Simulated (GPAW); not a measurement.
## Na chain with one bond drawn out by 0.6 Å: current against bias, fitted and tested on a withheld row

System: Na chain with one bond drawn out by 0.6 Å, 12 Na in the cell. Cell as run: a = 9.000, b = 9.000, c = 40.200 Å, angles 90.0, 90.0, 90.0°, 12 atoms.

Method: GPAW LCAO, PAW setups; Landauer transmission from Green's functions with principal layers (ASE), zero bias; GPAW LCAO, PAW setups; Landauer transmission from Green's functions with principal layers (ASE), zero bias (GPAW 26.7.0). Settings shared by all rows: DZP basis, LDA, grid spacing 0.2 Å, smearing width 0.1 eV, energies (-2, 2, 0.05) eV, broadening 0.0001 eV, 1×1×2 SCF mesh, 9 k-points along the leads, period 13.2 Å, temperature 200 K, stretch 0.6 Å. The geometry was built from estimated bond lengths and not relaxed, so the numbers describe this model structure. The currents use the zero-bias T(E) throughout, which holds only while the bias is small against the distance to the nearest feature.

Current through one cell, from the zero-bias transmission. not self-consistent under bias; the bias window is split evenly.

Computed values, one withheld:

```csv
bias (V),current (μA)
0.1,7.4
0.2,14.8
0.5,37.0
1,?
1.5,106.7
2,127.4
```

Q: Fit the rows given and predict the current at bias = 1 V.

**Law.** With a transmission fixed at zero bias and a window split evenly, the current is odd in the bias: the first term is the conductance and the next ones follow the change of the transmission across the window. In symbols, I = c1 V + c3 V³ + c5 V⁵, with current in μA.

**Fit.** Least squares on 5 rows gives c1 = 73.947, c3 = 0.43497 and c5 = -0.74919.

```csv
bias (V),computed,fit,computed − fit
0.1,7.4,7.40,0.00
0.2,14.8,14.79,0.01
0.5,37.0,37.00,0.00
1.5,106.7,106.70,0.00
2,127.4,127.40,0.00
```

In this fit the linear term is a conductance of 0.954 G₀ (G₀ = 77.48 μS).

**Prediction.** At bias = 1 V the law predicts 73.63 μA. The computed value is 73.1 μA, 0.53 below the prediction (0.7 % of it). The row lies between fitted rows, so this is an interpolation.

Measured cost: 55 s on 1 thread of Arm Neoverse V2, shared host (GPAW, transmission, LDA, LCAO, Na, 12 atoms, k-mesh 1×1×2, basis dzp, transverse mesh 1×1).

[Logs are printed without paths, hosts, clocks, repeated set-up lines and the standing remarks that a program may print on its own settings, such as how far it seeks lower states.]

[Hosts, paths, dates, database ids (printed as entryN), source tags and the programs' standing remarks are cut or masked in the printed files.]
